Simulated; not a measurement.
# What other settings do to the phonons of Ti2CO2 monolayer, part 2 of 2

Wanted: the effect of changed and faulty phonon settings on Ti2CO2 monolayer.

DFT PBE, scalar-relativistic, plane waves, PAW.

So far, highest frequency on the path or at a solved wavevector (cm⁻¹): step 3 (response at finite wavevector) 748.

## (4) Test: Raman on, field off

The change under test: Raman on, field off. Against the base run the input also has no q mesh, a 18×18×1 k mesh and a cap on SCF iterations.

The input, input.yaml:

```yaml
crystal:
  lattice:
    - [3.0293073563, 0.0, 0.0]
    - [-1.5146536781, 2.6234571264, 0.0]
    - [0.0, 0.0, 32.6]
  atoms:
    - { symbol: C, position: [0.0, 0.0, 0.3067484663] }
    - { symbol: Ti, position: [0.3333333333, 0.6666666667, 0.3468395062] }
    - { symbol: Ti, position: [0.6666666667, 0.3333333333, 0.2666574264] }
    - { symbol: O, position: [0.6666666667, 0.3333333333, 0.3746427594] }
    - { symbol: O, position: [0.3333333333, 0.6666666667, 0.2388541732] }
  periodic: [true, true, false]
kpoints:
  mp_grid: { grid: [18, 18, 1] }
hamiltonian:
  xc: pbe
scf:
  occupations: { method: fixed }
  max_iter: 90
output:
  eigenvalues: true
phonons:
  method: dfpt
  dielectric: false
  raman: true
```

Started as:

```
$ dft run input.yaml --threads 8 --pin off --max-ram 14336MiB --backend cpu --events-out ev --progress --plain --runs-dir out
```

Numbers of over 12 decimals in the logs are rounded to 6 here.

The program printed:

```text
Error: invalid value for `phonons.raman`: set without dielectric: true under method: dfpt — Raman tensors are formed of the response to a field; remove raman, or set dielectric: true
```

Elapsed: 0.01 s, on 8 threads of Arm Neoverse V2, shared host; peak memory 0.09 GiB.

The program refused the input before any cycle.

The program's message: “Error: invalid value for `phonons.raman`: set without dielectric: true under method: dfpt — Raman tensors are formed of the response to a field; remove raman, or set dielectric: true”

The fault put into the input: Raman tensors without the field response.

## (5) Test: a typed displacement of 0.08 Å

The change under test: a typed displacement of 0.08 Å. A short step drowns in force noise and a long one picks up anharmonic terms. Against the base run the input also has finite displacements, to which this key belongs, in place of linear response, in the unit cell, no typed dielectric and Born tensors and a 18×18×1 k mesh.

Changes to input.yaml since step 4:

```diff
@@ -18,3 +18,2 @@
   occupations: { method: fixed }
-  max_iter: 90
 output:
@@ -22,4 +21,4 @@
 phonons:
-  method: dfpt
-  dielectric: false
-  raman: true
+  method: fd
+  supercell: [1, 1, 1]
+  amplitude: 0.08
```

The program printed:

```text
[...]
Crystal: 5 atoms, lattice volume = 259.081 Å³
Basis set: ecut = 420 eV, 4993 PW (Γ), exchange–correlation on 48×48×450 points (8 copies of the dense FFT grid, shifted against one another)
Bands: 25, of which v1, the nominal top of the filled ones, is band 20 counted from 1 (19 counted from 0)
Symmetry: 12 space group operations
k-points: 37 of 324
[...]
SCF iter   1: F=—  HF=-6390.427793 eV  |F-HF|=—  |Δ(HF+E_count)|=         —  Δρ=2.73e-3  dr2=2.89e-2  ethr=1.77e-3  ⟨swp⟩=5.8  Hψ=4843  notcnv=0  defer=99
[...]
SCF iter  10: F=-6390.421035 eV  HF=-6390.421035 eV  |F-HF|=1.46e-10  |Δ(HF+E_count)|=  6.04e-10  Δρ=1.87e-7  dr2=1.28e-10  ethr=2.50e-12  ⟨swp⟩=18.4  Hψ=7289  notcnv=0
SCF 1 converged in 10 iterations: F = -6390.421035 eV  dr2 = 1.28e-10
[...]
WARN: the harmonic batch is taken at displacements of 0.04 Å and a dr2 threshold of 1.0e-9 eV from here on, in place of the typed 0.08 Å and 1.0e-9 eV, a step that its levels, its solves or its constants may not bear out (scf.occupations.method, Limitations)
SCF iter   1: F=—  HF=-6390.427793 eV  |F-HF|=—  |Δ(HF+E_count)|=         —  Δρ=2.73e-3  dr2=2.89e-2  ethr=1.77e-3  ⟨swp⟩=5.8  Hψ=4843  notcnv=0  defer=99
[...]
SCF iter  10: F=-6390.421035 eV  HF=-6390.421035 eV  |F-HF|=1.46e-10  |Δ(HF+E_count)|=  6.04e-10  Δρ=1.87e-7  dr2=1.28e-10  ethr=2.50e-12  ⟨swp⟩=18.4  Hψ=7289  notcnv=0
SCF 2 converged in 10 iterations: F = -6390.421035 eV  dr2 = 1.28e-10
Symmetry: 2 space group operations
k-points: 91 of 324 (time reversal used)
[...]
iter 1 solved again at ethr=2.83e-5 eV; its pass at ethr=3.10e-3 eV (dr2=1.13e-2 eV) is discarded
[...]
SCF iter   9: F=-6390.414252 eV  HF=-6390.414252 eV  |F-HF|=9.73e-11  |Δ(HF+E_count)|=   1.52e-9  Δρ=2.17e-7  dr2=6.74e-11  ethr=1.00e-12  ⟨swp⟩=6.6  Hψ=14731  notcnv=0
SCF 3 converged in 9 iterations: F = -6390.414252 eV  dr2 = 6.74e-11
Symmetry: 6 space group operations
k-points: 37 of 324 (time reversal used)
[...]
SCF iter  13: F=-6390.403019 eV  HF=-6390.403019 eV  |F-HF|=4.46e-11  |Δ(HF+E_count)|=  2.64e-11  Δρ=7.03e-8  dr2=1.35e-11  ethr=1.00e-12  ⟨swp⟩=7.5  Hψ=4610  notcnv=0
SCF 4 converged in 13 iterations: F = -6390.403019 eV  dr2 = 1.35e-11
[...]
SCF iter  13: F=-6390.403019 eV  HF=-6390.403019 eV  |F-HF|=6.37e-11  |Δ(HF+E_count)|=  1.07e-10  Δρ=1.29e-7  dr2=9.66e-11  ethr=1.00e-12  ⟨swp⟩=7.1  Hψ=4407  notcnv=0
SCF 5 converged in 13 iterations: F = -6390.403019 eV  dr2 = 9.66e-11
[...]
SCF iter  14: F=-6390.412524 eV  HF=-6390.412524 eV  |F-HF|=5.28e-11  |Δ(HF+E_count)|=  4.55e-12  Δρ=6.04e-8  dr2=1.47e-11  ethr=1.00e-12  ⟨swp⟩=6.0  Hψ=8917  notcnv=0
SCF 6 converged in 14 iterations: F = -6390.412524 eV  dr2 = 1.47e-11
[...]
SCF iter  14: F=-6390.413515 eV  HF=-6390.413515 eV  |F-HF|=8.09e-11  |Δ(HF+E_count)|=  5.46e-12  Δρ=5.35e-8  dr2=9.49e-12  ethr=1.00e-12  ⟨swp⟩=5.0  Hψ=9198  notcnv=0
SCF 7 converged in 14 iterations: F = -6390.413515 eV  dr2 = 9.49e-12
[...]
SCF 8 converged in 14 iterations: F = -6390.411667 eV  dr2 = 2.71e-11
[...]
SCF 9 converged in 14 iterations: F = -6390.412124 eV  dr2 = 2.25e-11
the harmonic batch is solved at displacements of 0.02 Å and a dr2 threshold of 1.0e-9 eV too, to whose constants those of 0.04 Å and 1.0e-9 eV are held (scf.occupations.method, Limitations)
[...]
SCF 10 converged in 10 iterations: F = -6390.421035 eV  dr2 = 1.28e-10
[...]
SCF 11 converged in 9 iterations: F = -6390.419341 eV  dr2 = 1.79e-11
[...]
SCF 12 converged in 12 iterations: F = -6390.416529 eV  dr2 = 2.77e-11
[...]
SCF 13 converged in 12 iterations: F = -6390.416529 eV  dr2 = 3.57e-11
[...]
SCF 14 converged in 12 iterations: F = -6390.418975 eV  dr2 = 7.83e-11
[...]
SCF 15 converged in 12 iterations: F = -6390.419095 eV  dr2 = 7.10e-11
[...]
SCF 16 converged in 14 iterations: F = -6390.418733 eV  dr2 = 2.02e-11
[...]
SCF iter  13: F=-6390.418786 eV  HF=-6390.418786 eV  |F-HF|=4.55e-11  |Δ(HF+E_count)|=  1.96e-10  Δρ=1.64e-7  dr2=9.26e-11  ethr=1.00e-12  ⟨swp⟩=6.2  Hψ=12198  notcnv=0
SCF 17 converged in 13 iterations: F = -6390.418786 eV  dr2 = 9.26e-11
the harmonic batch is taken at displacements of 0.02 Å and a dr2 threshold of 1.0e-9 eV from here on, in place of 0.04 Å and 1.0e-9 eV, a step that its levels, its solves or its constants may not bear out (scf.occupations.method, Limitations); of what is allowed (1 % of a squared frequency or a pattern's product, and what the solves leave) the two part by 2.98
[...]
SCF iter   1: F=—  HF=-6390.427793 eV  |F-HF|=—  |Δ(HF+E_count)|=         —  Δρ=2.73e-3  dr2=2.89e-2  ethr=1.77e-3  ⟨swp⟩=5.8  Hψ=4843  notcnv=0  defer=99
[...]
SCF iter  10: F=-6390.421035 eV  HF=-6390.421035 eV  |F-HF|=1.46e-10  |Δ(HF+E_count)|=  6.04e-10  Δρ=1.87e-7  dr2=1.28e-10  ethr=2.50e-12  ⟨swp⟩=18.4  Hψ=7289  notcnv=0
SCF 18 converged in 10 iterations: F = -6390.421035 eV  dr2 = 1.28e-10
[...]
SCF iter   8: F=-6390.420612 eV  HF=-6390.420612 eV  |F-HF|=6.28e-11  |Δ(HF+E_count)|=  4.04e-10  Δρ=2.10e-7  dr2=6.84e-11  ethr=1.00e-12  ⟨swp⟩=8.5  Hψ=13104  notcnv=0
SCF 19 converged in 8 iterations: F = -6390.420612 eV  dr2 = 6.84e-11
[...]
SCF iter  11: F=-6390.419908 eV  HF=-6390.419908 eV  |F-HF|=7.91e-11  |Δ(HF+E_count)|=  2.03e-10  Δρ=1.44e-7  dr2=3.84e-11  ethr=1.00e-12  ⟨swp⟩=5.6  Hψ=5475  notcnv=0
SCF 20 converged in 11 iterations: F = -6390.419908 eV  dr2 = 3.84e-11
[...]
SCF iter  11: F=-6390.419908 eV  HF=-6390.419908 eV  |F-HF|=4.91e-11  |Δ(HF+E_count)|=  6.37e-11  Δρ=1.66e-7  dr2=4.60e-11  ethr=1.00e-12  ⟨swp⟩=5.8  Hψ=5381  notcnv=0
SCF 21 converged in 11 iterations: F = -6390.419908 eV  dr2 = 4.60e-11
[...]
SCF iter  12: F=-6390.420529 eV  HF=-6390.420529 eV  |F-HF|=2.18e-11  |Δ(HF+E_count)|=  5.82e-11  Δρ=6.69e-8  dr2=1.96e-11  ethr=1.00e-12  ⟨swp⟩=6.6  Hψ=9858  notcnv=0
SCF 22 converged in 12 iterations: F = -6390.420529 eV  dr2 = 1.96e-11
[...]
SCF iter  13: F=-6390.420542 eV  HF=-6390.420542 eV  |F-HF|=9.09e-12  |Δ(HF+E_count)|=  9.09e-12  Δρ=5.72e-8  dr2=2.46e-11  ethr=1.00e-12  ⟨swp⟩=5.0  Hψ=8734  notcnv=0
SCF 23 converged in 13 iterations: F = -6390.420542 eV  dr2 = 2.46e-11
[...]
SCF iter  12: F=-6390.420465 eV  HF=-6390.420465 eV  |F-HF|=5.00e-11  |Δ(HF+E_count)|=  6.37e-12  Δρ=1.03e-7  dr2=4.52e-11  ethr=1.00e-12  ⟨swp⟩=5.0  Hψ=10291  notcnv=0
SCF 24 converged in 12 iterations: F = -6390.420465 eV  dr2 = 4.52e-11
[...]
SCF iter  11: F=-6390.420469 eV  HF=-6390.420469 eV  |F-HF|=5.82e-11  |Δ(HF+E_count)|=  6.06e-10  Δρ=2.05e-7  dr2=8.11e-11  ethr=1.00e-12  ⟨swp⟩=6.7  Hψ=13857  notcnv=0
SCF 25 converged in 11 iterations: F = -6390.420469 eV  dr2 = 8.11e-11
[...]
SCF converged after 10 iterations
Free energy (F): -6390.421035 eV
[...]
Internal energy: -6390.421035 eV  (E = F + TS)
E sigma→0 (E₀):  -6390.421035 eV
Fermi energy:    -5.795791 eV
[...]
--- Forces (eV/Å), atoms counted from 1 ---
  atom   1  C      0.00000000    -0.00000000     0.00000000
  atom   2  Ti     0.00000000    -0.00000000     0.00025359
  atom   3  Ti    -0.00000000     0.00000000    -0.00025359
  atom   4  O      0.00000000    -0.00000000    -0.00022587
  atom   5  O     -0.00000000     0.00000000     0.00022587
  max |Σ_I F_I| component: 1.85e-17 eV/Å
--- Band table (eV; the first three rows and the last of 37) ---
  k-point 0: bands = [... 16 lower, -10.2654, -6.9146, -5.7958, -5.7958, -5.1558, -5.1558, -4.3458, -4.3458, ... 1 higher]
  k-point 1: bands = [... 16 lower, -10.1804, -6.8534, -6.1998, -6.0603, -4.9858, -4.8896, -4.4621, -4.3373, ... 1 higher]
  k-point 2: bands = [... 16 lower, -9.9930, -6.9281, -6.7393, -6.4653, -4.9993, -4.5600, -4.3553, -4.2248, ... 1 higher]
  k-point 36: bands = [... 16 lower, -9.8816, -8.9186, -8.6128, -8.6128, -4.6532, -4.2322, -4.2322, -3.4310, ... 1 higher]
--- Phonons: 7 displaced members + reference (amplitude 0.01 Å, Σ member SCF iterations 78) ---
  symmetry images taken by strict's conditions (phonons.symmetry_images: auto; settled by no image being taken that strict refuses)
  ASR residual: 3.712e-3 → 0.000e0 eV/Å²; symmetrization residual: 1.491e-3 eV/Å²
  largest component of a force at the reference: 2.5e-4 eV/Å
  ASR residual per site (eV/Å²): 3.71e-3 1.76e-3 1.76e-3 8.49e-4 8.49e-4
[...]
```

Wall time 2.3 min (8 threads); peak memory 0.98 GiB.

Numbers from this step:

```
gap on the k-mesh                    : 0.3349 eV
sum-rule residual before enforcement : 0.003712 eV/Å²
```

Without the LO-TO term. Patterns of degenerate modes are one choice out of their space. Modes at Γ, with each element's share of the kinetic energy:

```
mode  frequency (cm⁻¹)  symmetry  C %  Ti %  O %
   1               0.0  acoustic    9    69   23
   2               0.0  acoustic    9    69   23
   3               0.0  acoustic    9    69   23
   4             126.8        Eg    0    89   11
   5             126.8        Eg    0    89   11
   6             226.4        Eu   22    31   47
   7             226.4        Eu   22    31   47
   8             284.7       A1g    0    68   32
   9             405.7        Eg    0    11   89
  10             405.7        Eg    0    11   89
  11             509.0        Eu   70     0   30
  12             509.0        Eu   70     0   30
  13             577.3       A2u    1    23   77
  14             587.0       A1g    0    32   68
  15             748.2       A2u   91     9    1
```

With finite displacements and a typed displacement of 0.08 Å in place of linear response, the modes at Γ move by up to 0.3 cm⁻¹. The program judged the typed step too long and went on with 0.01 Å, as its log says.

## (6) Test: Fermi-Dirac smearing 0.025 eV

The change under test: Fermi-Dirac smearing 0.025 eV. Smearing changes how the states near the Fermi level or the gap screen a displacement. Against the base run the input also has a 2×2×1 q mesh, no typed dielectric and Born tensors and a 18×18×1 k mesh.

Changes to input.yaml since step 5:

```diff
@@ -17,3 +17,3 @@
 scf:
-  occupations: { method: fixed }
+  occupations: { method: fermi_dirac, width: 0.025 }
 output:
@@ -21,4 +21,11 @@
 phonons:
-  method: fd
-  supercell: [1, 1, 1]
-  amplitude: 0.08
+  method: dfpt
+  qmesh: [2, 2, 1]
+  temperatures: { t_max: 1000, t_step: 50 }
+  qpath:
+    path:
+      - [0.0, 0.0, 0.0]
+      - [0.5, 0.0, 0.0]
+      - [0.33333333, 0.33333333, 0.0]
+      - [0.0, 0.0, 0.0]
+    npoints: 10
```

The program printed:

```text
[...]
Crystal: 5 atoms, lattice volume = 259.081 Å³
Basis set: ecut = 420 eV, 4993 PW (Γ), exchange–correlation on 48×48×450 points (8 copies of the dense FFT grid, shifted against one another)
Bands: 25, of which v1, the nominal top of the filled ones, is band 20 counted from 1 (19 counted from 0)
Symmetry: 12 space group operations
k-points: 37 of 324 (irreducible under 6 space group operations, time reversal used)
[...]
SCF iter   1: F=—  HF=-6390.427648 eV  |F-HF|=—  |Δ(HF+E_count)|=         —  Δρ=2.71e-3  dr2=2.84e-2  ethr=1.77e-3  ⟨swp⟩=10.1  Hψ=5810  notcnv=0
[...]
SCF iter  12: F=-6390.421036 eV  HF=-6390.421036 eV  |F-HF|=8.73e-11  |Δ(HF+E_count)|=  5.28e-11  Δρ=2.90e-8  dr2=2.44e-12  ethr=1.00e-12  ⟨swp⟩=13.2  Hψ=6399  notcnv=0
SCF 1 converged in 12 iterations: F = -6390.421036 eV  dr2 = 2.44e-12
[...]
WARN: eigensolver did not converge (k=20): 1 band(s) unlocked after 2 eigensolves, warm-restarted (20 sweeps on the last) at ethr=1.17e-12 eV (storage-precision floor; scheduled 1.00e-12 eV) (lowest unlocked band 24, counted from 0; max residual 1.67e-5 eV among the unlocked bands, 1.67e-5 eV over every band; other slots of this pass that fall short are told together in one closing line; warning suppressed until the next SCF loop or pass starts)
WARN: eigensolver did not converge in 7 slots of this pass, the one above among them; of largest residual over every band (k=25): 1 band(s) unlocked (lowest unlocked band 24, counted from 0; max residual 1.22e-3 eV among the unlocked bands, 1.22e-3 eV over every band); of lowest unlocked band (k=20): band 24
[...]
SCF converged after 12 iterations
Free energy (F): -6390.421036 eV
[...]
Internal energy: -6390.421025 eV  (E = F + TS)
E sigma→0 (E₀):  -6390.421031 eV
Entropy (-TS):   -0.000011 eV (-0.002 meV/atom)
Fermi energy:    -5.643972 eV
[...]
--- Band table (eV; the first three rows and the last of 37) ---
  k-point 0: bands = [... 16 lower, -10.2654, -6.9147, -5.7958, -5.7958, -5.1558, -5.1558, -4.3459, -4.3459, ... 1 higher]
  k-point 1: bands = [... 16 lower, -10.1804, -6.8534, -6.1999, -6.0603, -4.9858, -4.8896, -4.4621, -4.3373, ... 1 higher]
  k-point 2: bands = [... 16 lower, -9.9930, -6.9281, -6.7393, -6.4654, -4.9993, -4.5600, -4.3554, -4.2248, ... 1 higher]
  k-point 36: bands = [... 16 lower, -9.8817, -8.9186, -8.6128, -8.6128, -4.6532, -4.2323, -4.2323, -3.4311, ... 1 higher]
[...]
ASR residual: 3.648e-5 → 0.000e0 eV/Å²; symmetrization residual: 6.054e-6 eV/Å²
[...]
ASR residual per site (eV/Å²): 3.65e-5 1.92e-5 1.81e-5 3.89e-6 3.83e-6
[...]
--- Phonons (arbitrary-q DFPT): 2 irreducible q on the 2×2×1 mesh ---
[...]
interpolated dispersion: 31 rows × 15 modes
[...]
zero-point energy: 0.357261 eV/cell   skipped modes (ω ≤ 0): 6, of them read as no rigid motion or as one in doubt: 3 (4.167e-2 modes/cell left out, lowest -23.04 cm⁻¹)   left out of the sums: 3.13e-3 of the cell's modes: C_V's classical limit lies that fraction below 3 k_B per atom; for a crystal, a wire or a layer, F and S can be off by more, and a phonons.interpolated_qmesh denser along its periods is the remedy for the sampling
```

The job ended after 3.4 min (8 threads; peak memory 2 GiB; 26 min of CPU time).

This step gave:

```yaml
gap_on_the_k_mesh: 0.3350 eV
sum_rule_residual_before_enforcement: 3.65e-5 eV/Å²
lowest_frequency_on_the_path: -21.49 cm⁻¹
lowest_optical_zone_centre_mode: 126.7 cm⁻¹
lowest_mode_on_the_q_mesh_acoustic_modes_at_gamma_apart: 126.7 cm⁻¹
```

Frequencies (cm⁻¹) solved at each irreducible wavevector; negative means imaginary. Frequencies by wavevector, by row:

```
q in reciprocal lattice units  star  mode 1  mode 2  mode 3  mode 4  mode 13  mode 14  mode 15
                        0 0 0     1       0       0       0   126.7    577.2      587    748.2
                     0 -0.5 0     3   157.8   159.6   177.8   180.5    547.6    624.2    702.8
```

Without the LO-TO term. Patterns of degenerate modes are one choice out of their space. Modes at Γ, with each element's share of the kinetic energy:

```
mode  frequency (cm⁻¹)  symmetry  C %  Ti %  O %
   1               0.0  acoustic    9    69   23
   2               0.0  acoustic    9    69   23
   3               0.0  acoustic    9    69   23
   4             126.7        Eg    0    89   11
   5             126.7        Eg    0    89   11
   6             226.2        Eu   22    31   47
   7             226.2        Eu   22    31   47
   8             284.7       A1g    0    68   32
   9             405.4        Eg    0    11   89
  10             405.4        Eg    0    11   89
  11             508.9        Eu   70     0   30
  12             508.9        Eu   70     0   30
  13             577.2       A2u    1    23   77
  14             587.0       A1g    0    32   68
  15             748.2       A2u   91     9    1
```

With Fermi-Dirac smearing 0.025 eV the modes at Γ move by up to 0.1 cm⁻¹. The gap is many times the width, so the smearing changes the occupations by next to nothing.

## (7) Summary of results

```
highest optical mode at the zone centre (no LO-TO term), base                           : 748 cm⁻¹
lowest optical zone-centre mode, base                                                   : 127 cm⁻¹
highest optical mode at the zone centre (no LO-TO term), a typed displacement of 0.08 Å : 748 cm⁻¹
lowest optical zone-centre mode, a typed displacement of 0.08 Å                         : 127 cm⁻¹
highest optical mode at the zone centre (no LO-TO term), Fermi-Dirac smearing 0.025 eV  : 748 cm⁻¹
lowest optical zone-centre mode, Fermi-Dirac smearing 0.025 eV                          : 127 cm⁻¹
```

**Reading.** With Raman on, field off the run was refused at the start: Raman tensors without the field response. With finite displacements and a typed displacement of 0.08 Å in place of linear response, the modes at Γ move by up to 0.3 cm⁻¹. The program judged the typed step too long and went on with 0.01 Å, as its log says. With Fermi-Dirac smearing 0.025 eV the modes at Γ move by up to 0.1 cm⁻¹. The gap is many times the width, so the smearing changes the occupations by next to nothing. In a sheet or slab the interpolated bending branch near Γ is rough, since the rotational sum rule isn't imposed. Dielectric tensors refer to the cell with its vacuum. The starting cell was built on a prototype and not taken from a measurement. These are harmonic frequencies at zero temperature: anharmonic shifts, linewidths and thermal expansion are left out.

[Logs are printed without paths, hosts, clocks, repeated set-up lines and the standing remarks that a program may print on its own settings, such as how far it seeks lower states.]

[Hosts, paths, dates, database ids (printed as entryN), source tags and the programs' standing remarks are cut or masked in the printed files.]
